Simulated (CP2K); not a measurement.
# Core excitations of benzimidazole, part 2 of 2

Wanted: line positions and strengths at the C K edge of benzimidazole.

CP2K 2026.2; core excitations of benzimidazole by linear-response TDDFT with core-valence separation.

So far. Step 2 (Geometry): The optimisation converged. Bond lengths (Å): C1–C2 1.412, C1–C9 1.393, C2–C3 1.395, C3–C4 1.397, C4–N5 1.386, C4–C8 1.420, N5–C6 1.382, C6–N7 1.317, N7–C8 1.394, C8–C9 1.402, C–H 1.087 to 1.090, N–H 1.013.

## 4. GW2X correction, C K edge

Level of this step: core excitations by linear-response TDDFT with core-valence separation, all-electron GAPW, PBEh(45%), GW2X correction of the core level (CP2K).

Changed: GW2X switched on. The orbitals of the earlier run with this functional and basis are copied in, so most of the SCF is skipped.

File run.inp:

```
&GLOBAL
  PROJECT mol
  RUN_TYPE ENERGY
  PRINT_LEVEL LOW
  PREFERRED_DIAG_LIBRARY SCALAPACK
&END GLOBAL
&FORCE_EVAL
  &DFT
    BASIS_SET_FILE_NAME EMSL_BASIS_SETS
    POTENTIAL_FILE_NAME POTENTIAL
    AUTO_BASIS RI_XAS MEDIUM
    CHARGE 0
    &MGRID
      CUTOFF 300
      REL_CUTOFF 50
      NGRIDS 5
    &END MGRID
    &QS
      METHOD GAPW
    &END QS
    &POISSON
      PERIODIC NONE
      PSOLVER WAVELET
    &END POISSON
    &SCF
      SCF_GUESS RESTART
      EPS_SCF 1.0E-07
      MAX_SCF 60
    &END SCF
    &XC
      &XC_FUNCTIONAL
        &HYB_GGA_XC_PBEH
          _BETA 0.45
        &END HYB_GGA_XC_PBEH
      &END XC_FUNCTIONAL
      &HF
        FRACTION 0.45
        &MEMORY
          MAX_MEMORY 6000
        &END MEMORY
      &END HF
    &END XC
    &XAS_TDP
      &DONOR_STATES
        DEFINE_EXCITED BY_INDEX
        ATOM_LIST 1 2 3 4 6 8
        STATE_TYPES 1s 1s 1s 1s 1s 1s
        N_SEARCH 9
        LOCALIZE
      &END DONOR_STATES
      TAMM_DANCOFF T
      N_EXCITED 30
      GRID C 150 200
      &KERNEL
        RI_REGION 3
        &XC_FUNCTIONAL
          &HYB_GGA_XC_PBEH
            _BETA 0.45
          &END HYB_GGA_XC_PBEH
        &END XC_FUNCTIONAL
        &EXACT_EXCHANGE
          FRACTION 0.45
        &END EXACT_EXCHANGE
      &END KERNEL
      &GW2X
      &END GW2X
    &END XAS_TDP
    &LOCALIZE
    &END LOCALIZE
  &END DFT
  &SUBSYS
    &CELL
      ABC 15 15 15
      PERIODIC NONE
    &END CELL
    &TOPOLOGY
      &CENTER_COORDINATES
      &END CENTER_COORDINATES
    &END TOPOLOGY
    &COORD
      C    -2.042523   -0.510135    0.004901
      C    -1.826307    0.884548    0.040313
      C    -0.539658    1.422979    0.045177
      C     0.520513    0.513107    0.011538
      N     1.897452    0.669754    0.006750
      C     2.445419   -0.598517   -0.040205
      N     1.545968   -1.559482   -0.066818
      C     0.322265   -0.892584   -0.031172
      C    -0.980631   -1.411326   -0.030830
      H    -3.065453   -0.885394    0.004130
      H    -2.684134    1.555823    0.064798
      H    -0.378404    2.500425    0.073067
      H     2.408071    1.544972    0.025698
      H     3.522054   -0.746306   -0.049865
      H    -1.144633   -2.487864   -0.057482
    &END COORD
    &KIND C
      BASIS_SET aug-cc-pVDZ
      POTENTIAL ALL
    &END KIND
    &KIND N
      BASIS_SET aug-cc-pVDZ
      POTENTIAL ALL
    &END KIND
    &KIND H
      BASIS_SET aug-cc-pVDZ
      POTENTIAL ALL
    &END KIND
  &END SUBSYS
&END FORCE_EVAL
```

On the command line:

```console
$ OMP_NUM_THREADS=2 cp2k.psmp -i run.inp -o run.out
```

Numbers of over 12 decimals in the logs are rounded to 6 here.

The log of the run:

```text
 [... SCF ...]
 Total energy:                                              -379.506196
 [...]
  # Start of calculations for donor state of type 1s for atom   4 of kind C
    The following localized MO(s) have been associated with the donor state(s)
    based on the overlap with the components of a minimal STO basis:
                                             Spin   MO index     overlap(sum)
                                                1          4          0.98097
    The next best overlap for spin 1 is 0.00000 for MO with index    1
    Mulliken population analysis retricted to the associated MO(s) yields:
                                                  Spin  MO index     charge
                                                     1         4      0.980
    - GW2X correction for donor MO with spin  1 and MO index    4:
                             iteration                convergence (eV)
                                     1                       11.432851
                                     2                        2.249979
                                     3                        0.032908
                                     4                        0.000006
      Final GW2X shift for this donor MO (eV):   5.385503
    Calculations done:
    First singlet XAS excitation energy (eV):                288.379626
    Ionization potentials for XPS (GW2X):                    292.510418
  # Start of calculations for donor state of type 1s for atom   8 of kind C
    The following localized MO(s) have been associated with the donor state(s)
    based on the overlap with the components of a minimal STO basis:
                                             Spin   MO index     overlap(sum)
                                                1          5          0.98253
    The next best overlap for spin 1 is 0.00000 for MO with index    1
    Mulliken population analysis retricted to the associated MO(s) yields:
                                                  Spin  MO index     charge
                                                     1         5      0.981
    - GW2X correction for donor MO with spin  1 and MO index    5:
                             iteration                convergence (eV)
[...]
Final GW2X shift for this donor MO (eV):   5.306923
    Calculations done:
    First singlet XAS excitation energy (eV):                287.924269
    Ionization potentials for XPS (GW2X):                    291.930216
  # Computing the RI 3-center Exchange integrals for batch    2(/   3) of 2 atoms of kind: C
  # Start of calculations for donor state of type 1s for atom   3 of kind C
    The following localized MO(s) have been associated with the donor state(s)
    based on the overlap with the components of a minimal STO basis:
                                             Spin   MO index     overlap(sum)
[...]
The following localized MO(s) have been associated with the donor state(s)
    based on the overlap with the components of a minimal STO basis:
                                             Spin   MO index     overlap(sum)
[...]
The next best overlap for spin 1 is 0.00000 for MO with index    1
    Mulliken population analysis retricted to the associated MO(s) yields:
                                                  Spin  MO index     charge
[...]
- GW2X correction for donor MO with spin  1 and MO index    3:
                             iteration                convergence (eV)
[...]
Final GW2X shift for this donor MO (eV):   5.615204
    Calculations done:
    First singlet XAS excitation energy (eV):                288.255295
    Ionization potentials for XPS (GW2X):                    293.616794
  # Computing the RI 3-center Exchange integrals for batch    3(/   3) of 2 atoms of kind: C
  # Start of calculations for donor state of type 1s for atom   1 of kind C
    The following localized MO(s) have been associated with the donor state(s)
    based on the overlap with the components of a minimal STO basis:
                                             Spin   MO index     overlap(sum)
[...]
The next best overlap for spin 1 is 0.00000 for MO with index    1
    Mulliken population analysis retricted to the associated MO(s) yields:
                                                  Spin  MO index     charge
[...]
- GW2X correction for donor MO with spin  1 and MO index    9:
                             iteration                convergence (eV)
[...]
Final GW2X shift for this donor MO (eV):   5.674615
    Calculations done:
    First singlet XAS excitation energy (eV):                287.336787
    Ionization potentials for XPS (GW2X):                    291.624771
  # Start of calculations for donor state of type 1s for atom   2 of kind C
    The following localized MO(s) have been associated with the donor state(s)
    based on the overlap with the components of a minimal STO basis:
                                             Spin   MO index     overlap(sum)
                                                1          7          0.97720
    The next best overlap for spin 1 is 0.00000 for MO with index    1
    Mulliken population analysis retricted to the associated MO(s) yields:
                                                  Spin  MO index     charge
                                                     1         7      0.976
    - GW2X correction for donor MO with spin  1 and MO index    7:
                             iteration                convergence (eV)
[...]
3                        0.039269
                                     4                        0.000009
      Final GW2X shift for this donor MO (eV):   5.631128
    Calculations done:
    First singlet XAS excitation energy (eV):                287.156969
    Ionization potentials for XPS (GW2X):                    291.725397
  !===========================================================================!
  !     End of TDDFPT driven X-rays absorption spectroscopy calculations      !
  !===========================================================================!
 ENERGY| Total FORCE_EVAL ( QS ) energy [hartree]           -377.499857
```

The job ended after 86 s (2 threads of Arm Neoverse V1, shared host; peak memory 4.4 GiB).

The closing ENERGY line (-377.500 Ha) differs from the SCF total energy (-379.506 Ha); it is printed after the GW2X step and isn't used here.

Against PBEh(45%) in aug-cc-pVDZ, the leading lines move by +5.68 eV (C1, to 287.34), +5.63 eV (C2, to 287.16), +5.67 eV (C3, to 287.25), +5.39 eV (C4, to 288.38), +5.61 eV (C6, to 288.25) and +5.30 eV (C8, to 287.92).

```csv
atom,GW2X shift (eV),core ionisation energy (eV),leading line (eV),term value (eV)
C1,5.67,291.62,287.34,4.28
C2,5.63,291.73,287.16,4.57
C3,5.67,291.93,287.25,4.68
C4,5.39,292.51,288.38,4.13
C6,5.62,293.62,288.25,5.37
C8,5.31,291.93,287.92,4.01
```

## 5. Another functional, C K edge

Changed: functional from PBEh(45%) to PBE0.

File run.inp:

```
&GLOBAL
  PROJECT mol
  RUN_TYPE ENERGY
  PRINT_LEVEL LOW
  PREFERRED_DIAG_LIBRARY SCALAPACK
&END GLOBAL
&FORCE_EVAL
  &DFT
    BASIS_SET_FILE_NAME EMSL_BASIS_SETS
    POTENTIAL_FILE_NAME POTENTIAL
    AUTO_BASIS RI_XAS MEDIUM
    CHARGE 0
    &MGRID
      CUTOFF 300
      REL_CUTOFF 50
      NGRIDS 5
    &END MGRID
    &QS
      METHOD GAPW
    &END QS
    &POISSON
      PERIODIC NONE
      PSOLVER WAVELET
    &END POISSON
    &SCF
      SCF_GUESS ATOMIC
      EPS_SCF 1.0E-07
      MAX_SCF 60
    &END SCF
    &XC
      &XC_FUNCTIONAL
        &HYB_GGA_XC_PBEH
        &END HYB_GGA_XC_PBEH
      &END XC_FUNCTIONAL
      &HF
        FRACTION 0.25
        &MEMORY
          MAX_MEMORY 6000
        &END MEMORY
      &END HF
    &END XC
    &XAS_TDP
      &DONOR_STATES
        DEFINE_EXCITED BY_INDEX
        ATOM_LIST 1 2 3 4 6 8
        STATE_TYPES 1s 1s 1s 1s 1s 1s
        N_SEARCH 9
        LOCALIZE
      &END DONOR_STATES
      TAMM_DANCOFF T
      N_EXCITED 30
      GRID C 150 200
      &KERNEL
        RI_REGION 3
        &XC_FUNCTIONAL
          &HYB_GGA_XC_PBEH
          &END HYB_GGA_XC_PBEH
        &END XC_FUNCTIONAL
        &EXACT_EXCHANGE
          FRACTION 0.25
        &END EXACT_EXCHANGE
      &END KERNEL
    &END XAS_TDP
    &LOCALIZE
    &END LOCALIZE
  &END DFT
  &SUBSYS
    &CELL
      ABC 15 15 15
      PERIODIC NONE
    &END CELL
    &TOPOLOGY
      &CENTER_COORDINATES
      &END CENTER_COORDINATES
    &END TOPOLOGY
    &COORD
      C    -2.042523   -0.510135    0.004901
      C    -1.826307    0.884548    0.040313
      C    -0.539658    1.422979    0.045177
      C     0.520513    0.513107    0.011538
      N     1.897452    0.669754    0.006750
      C     2.445419   -0.598517   -0.040205
      N     1.545968   -1.559482   -0.066818
      C     0.322265   -0.892584   -0.031172
      C    -0.980631   -1.411326   -0.030830
      H    -3.065453   -0.885394    0.004130
      H    -2.684134    1.555823    0.064798
      H    -0.378404    2.500425    0.073067
      H     2.408071    1.544972    0.025698
      H     3.522054   -0.746306   -0.049865
      H    -1.144633   -2.487864   -0.057482
    &END COORD
    &KIND C
      BASIS_SET aug-cc-pVDZ
      POTENTIAL ALL
    &END KIND
    &KIND N
      BASIS_SET aug-cc-pVDZ
      POTENTIAL ALL
    &END KIND
    &KIND H
      BASIS_SET aug-cc-pVDZ
      POTENTIAL ALL
    &END KIND
  &END SUBSYS
&END FORCE_EVAL
```

The log of the run:

```text
 [... SCF ...]
 Total energy:                                              -379.479481
 [...]
  # Start of calculations for donor state of type 1s for atom   4 of kind C
    The following localized MO(s) have been associated with the donor state(s)
    based on the overlap with the components of a minimal STO basis:
                                             Spin   MO index     overlap(sum)
                                                1          4          0.97629
[...]
Mulliken population analysis retricted to the associated MO(s) yields:
                                                  Spin  MO index     charge
                                                     1         7      0.970
    Calculations done:
    First singlet XAS excitation energy (eV):                275.824964
  !===========================================================================!
  !     End of TDDFPT driven X-rays absorption spectroscopy calculations      !
  !===========================================================================!
 ENERGY| Total FORCE_EVAL ( QS ) energy [hartree]           -379.479481
```

The job ended after 3.4 min (2 threads; peak memory 4 GiB).

Against PBEh(45%) in aug-cc-pVDZ, the leading lines move by -5.74 eV (C1, to 275.92), -5.71 eV (C2, to 275.82), -5.75 eV (C3, to 275.83), -5.75 eV (C4, to 277.24), -5.37 eV (C6, to 277.27) and -6.01 eV (C8, to 276.61); the strength of C1's goes from 0.0505 to 0.0263. The next line of C1 over the strength cut lies 0.63 eV higher, against 1.48.

## 6. Another basis, C K edge

Changed: basis from aug-cc-pVDZ to aug-pc-1.

File run.inp:

```
&GLOBAL
  PROJECT mol
  RUN_TYPE ENERGY
  PRINT_LEVEL LOW
  PREFERRED_DIAG_LIBRARY SCALAPACK
&END GLOBAL
&FORCE_EVAL
  &DFT
    BASIS_SET_FILE_NAME EMSL_BASIS_SETS
    POTENTIAL_FILE_NAME POTENTIAL
    AUTO_BASIS RI_XAS MEDIUM
    CHARGE 0
    &MGRID
      CUTOFF 300
      REL_CUTOFF 50
      NGRIDS 5
    &END MGRID
    &QS
      METHOD GAPW
    &END QS
    &POISSON
      PERIODIC NONE
      PSOLVER WAVELET
    &END POISSON
    &SCF
      SCF_GUESS ATOMIC
      EPS_SCF 1.0E-07
      MAX_SCF 60
    &END SCF
    &XC
      &XC_FUNCTIONAL
        &HYB_GGA_XC_PBEH
          _BETA 0.45
        &END HYB_GGA_XC_PBEH
      &END XC_FUNCTIONAL
      &HF
        FRACTION 0.45
        &MEMORY
          MAX_MEMORY 6000
        &END MEMORY
      &END HF
    &END XC
    &XAS_TDP
      &DONOR_STATES
        DEFINE_EXCITED BY_INDEX
        ATOM_LIST 1 2 3 4 6 8
        STATE_TYPES 1s 1s 1s 1s 1s 1s
        N_SEARCH 9
        LOCALIZE
      &END DONOR_STATES
      TAMM_DANCOFF T
      N_EXCITED 30
      GRID C 150 200
      &KERNEL
        RI_REGION 3
        &XC_FUNCTIONAL
          &HYB_GGA_XC_PBEH
            _BETA 0.45
          &END HYB_GGA_XC_PBEH
        &END XC_FUNCTIONAL
        &EXACT_EXCHANGE
          FRACTION 0.45
        &END EXACT_EXCHANGE
      &END KERNEL
    &END XAS_TDP
    &LOCALIZE
    &END LOCALIZE
  &END DFT
  &SUBSYS
    &CELL
      ABC 15 15 15
      PERIODIC NONE
    &END CELL
    &TOPOLOGY
      &CENTER_COORDINATES
      &END CENTER_COORDINATES
    &END TOPOLOGY
    &COORD
      C    -2.042523   -0.510135    0.004901
      C    -1.826307    0.884548    0.040313
      C    -0.539658    1.422979    0.045177
      C     0.520513    0.513107    0.011538
      N     1.897452    0.669754    0.006750
      C     2.445419   -0.598517   -0.040205
      N     1.545968   -1.559482   -0.066818
      C     0.322265   -0.892584   -0.031172
      C    -0.980631   -1.411326   -0.030830
      H    -3.065453   -0.885394    0.004130
      H    -2.684134    1.555823    0.064798
      H    -0.378404    2.500425    0.073067
      H     2.408071    1.544972    0.025698
      H     3.522054   -0.746306   -0.049865
      H    -1.144633   -2.487864   -0.057482
    &END COORD
    &KIND C
      BASIS_SET aug-pc-1
      POTENTIAL ALL
    &END KIND
    &KIND N
      BASIS_SET aug-pc-1
      POTENTIAL ALL
    &END KIND
    &KIND H
      BASIS_SET aug-pc-1
      POTENTIAL ALL
    &END KIND
  &END SUBSYS
&END FORCE_EVAL
```

The log of the run:

```text
 [... SCF ...]
 Total energy:                                              -379.395842
 [...]
  # Start of calculations for donor state of type 1s for atom   4 of kind C
    The following localized MO(s) have been associated with the donor state(s)
    based on the overlap with the components of a minimal STO basis:
                                             Spin   MO index     overlap(sum)
                                                1          4          0.98721
[...]
Mulliken population analysis retricted to the associated MO(s) yields:
                                                  Spin  MO index     charge
                                                     1         7      0.987
    Calculations done:
    First singlet XAS excitation energy (eV):                281.279160
  !===========================================================================!
  !     End of TDDFPT driven X-rays absorption spectroscopy calculations      !
  !===========================================================================!
 ENERGY| Total FORCE_EVAL ( QS ) energy [hartree]           -379.395842
```

Run time: 3.5 min. Hardware: 2 threads; peak memory 4 GiB.

Against PBEh(45%) in aug-cc-pVDZ, the leading lines move by -0.24 eV (C1, to 281.42), -0.25 eV (C2, to 281.28), -0.19 eV (C3, to 281.39), -0.24 eV (C4, to 282.75), -0.21 eV (C6, to 282.43) and -0.26 eV (C8, to 282.36); the strength of C1's goes from 0.0505 to 0.0529.

```
                    atom  energy (eV)  states  strength, one atom
C1 (bonded to 2 C and H)       281.42       1              0.0529
                               282.91       1              0.0026
                               283.91       1              0.0104
                               285.24       1              0.0019
C2 (bonded to 2 C and H)       281.28       1              0.0530
                               283.37       1              0.0027
                               283.94       1              0.0106
                               285.38       1              0.0020
C3 (bonded to 2 C and H)       281.39       1              0.0497
                               283.93       1              0.0107
                               284.73       1              0.0018
                               285.19       1              0.0028
C4 (bonded to 2 C and N)       282.75       1              0.0589
                               285.77       1              0.0033
                               286.33       1              0.0031
                               286.53       1              0.0018
C6 (bonded to 2 N and H)       282.43       1              0.0633
                               285.52       1              0.0116
                               286.43       1              0.0045
                               287.17       1              0.0023
C8 (bonded to 2 C and N)       282.36       1              0.0489
                               283.65       1              0.0069
                               284.69       1              0.0026
                               285.92       1              0.0021
```

## 7. The C K edge level by level

| level | exact exchange (%) | C1 (eV) | C2 (eV) | C3 (eV) | C4 (eV) | C6 (eV) | C8 (eV) |
| --- | --- | --- | --- | --- | --- | --- | --- |
| PBE0 | 25 | 275.92 | 275.82 | 275.83 | 277.24 | 277.27 | 276.61 |
| PBEh(45%) | 45 | 281.66 | 281.53 | 281.58 | 282.99 | 282.64 | 282.62 |
| PBEh(45%) + GW2X | 45 | 287.34 | 287.16 | 287.25 | 288.38 | 288.25 | 287.92 |

Leading lines.

## 8. What came out

```yaml
c_1s_ionisation_energy_pbeh_45_gw2x: C1 291.62, C2 291.73, C3 291.93, C4 292.51, C6 293.62 and C8 291.93 eV
c_k_edge_leading_lines_pbeh_45_gw2x: C1 287.34 eV, C2 287.16 eV, C3 287.25 eV, C4 288.38 eV, C6 288.25 eV and C8 287.92 eV
```

What this shows: At the C K edge the leading line of C1 moves from 275.9 eV (PBE0) to 281.7 eV (PBEh(45%)); with GW2X it lies at 287.3 eV (PBEh(45%)). At PBEh(45%) + GW2X the leading lines run from C2 (bonded to 2 C and H) to C4 (bonded to 2 C and N) over 1.22 eV. Lines are vertical, at one geometry, with no vibrational structure. GW2X ionisation energies and lines can be off by 1 to 2 eV either way, and a good line position may hide errors that cancel. These values hold no scalar relativity, about 0.1 eV for C 1s. Rydberg lines, and the discretised continuum above threshold, depend on the basis and the box.

[Banner, clock and machine lines of the logs are left out without a mark of their own.]

[Logs are printed without paths, hosts, clocks, repeated set-up lines and the standing remarks that a program may print on its own settings, such as how far it seeks lower states.]

[Hosts, paths, dates, database ids (printed as entryN), source tags and the programs' standing remarks are cut or masked in the printed files.]
